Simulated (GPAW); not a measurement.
GeBr2 (2H monolayer), treated twice.

The cell holds 3 atoms: 1 Ge and 2 Br. Its edges and angles: a = 3.942 Å, b = 3.942 Å, c = 14.100 Å, α = 90.0°, β = 90.0°, γ = 120.0°. Vacuum lies along c.

```xyz
3
Lattice="3.9419 0.0000 0.0000 -1.9709 3.4138 0.0000 0.0000 0.0000 14.1000" Properties=species:S:1:pos:R:3
Ge    0.0000    2.2758    7.0500
Br    1.9709    1.1379    8.8098
Br    1.9709    1.1379    5.2902
```

The structure was relaxed with PBE. The runs that relaxed it are not among those shown.

The first (GPAW, one-shot HSE06 on PBE, PAW, 9×9×1 mesh, static) moved the gap on the mesh from 2.67 eV to 3.47 eV.

Question: What gap does the second give (GPAW, G0W0 on PBE, extrapolated in the cutoff, PAW, 9×9×1 mesh, screening to 80 eV, full frequency, Hilbert transform)?

4.28 eV, that is +0.81 eV from the first. The hybrid holds a fixed share of exchange, while G0W0 computes the screening of this system.

These stock PAW sets were not made for GW; the filled d or f shell of Br and Ge lies in the frozen core, which bears on start and correction.

In the G0W0, extrapolated in the cutoff run levels were corrected at 3 k points alone, so a gap called «on the mesh» is the least over those, and an edge elsewhere would be missed.

Wall times in the study that this comes from, which may hold more runs than are used here (GPAW, GeBr2, 3 atoms, k-mesh 9×9×1, cutoff 450 eV), all on 8 MPI ranks of Arm Neoverse V2, shared host:

| run | level | bands | screening cutoff | frequencies | wall time |
| --- | --- | --- | --- | --- | --- |
| SCF | PBE | – | – | – | 4.8 s |
| states at fixed density | PBE | 318 | – | – | 2.2 min |
| hybrid levels | HSE06 on PBE | – | – | – | 4 s |
| G0W0 | PBE | – | 80 eV | full frequency | 6.7 min |

Each time is that of one step. Some steps read the files of earlier runs, which need not all be listed here.

[Paths, hosts, dates, memory and timing lines, banners, echoed tables and standing remarks are left out of the program output.]

[Logs are printed without paths, hosts, clocks, repeated set-up lines and the standing remarks that a program may print on its own settings, such as how far it seeks lower states.]

[Runs of the session that timed out or met a known fault of the program may be left out.]

[Hosts, paths, dates, database ids (printed as entryN), source tags and the programs' standing remarks are cut or masked in the printed files.]
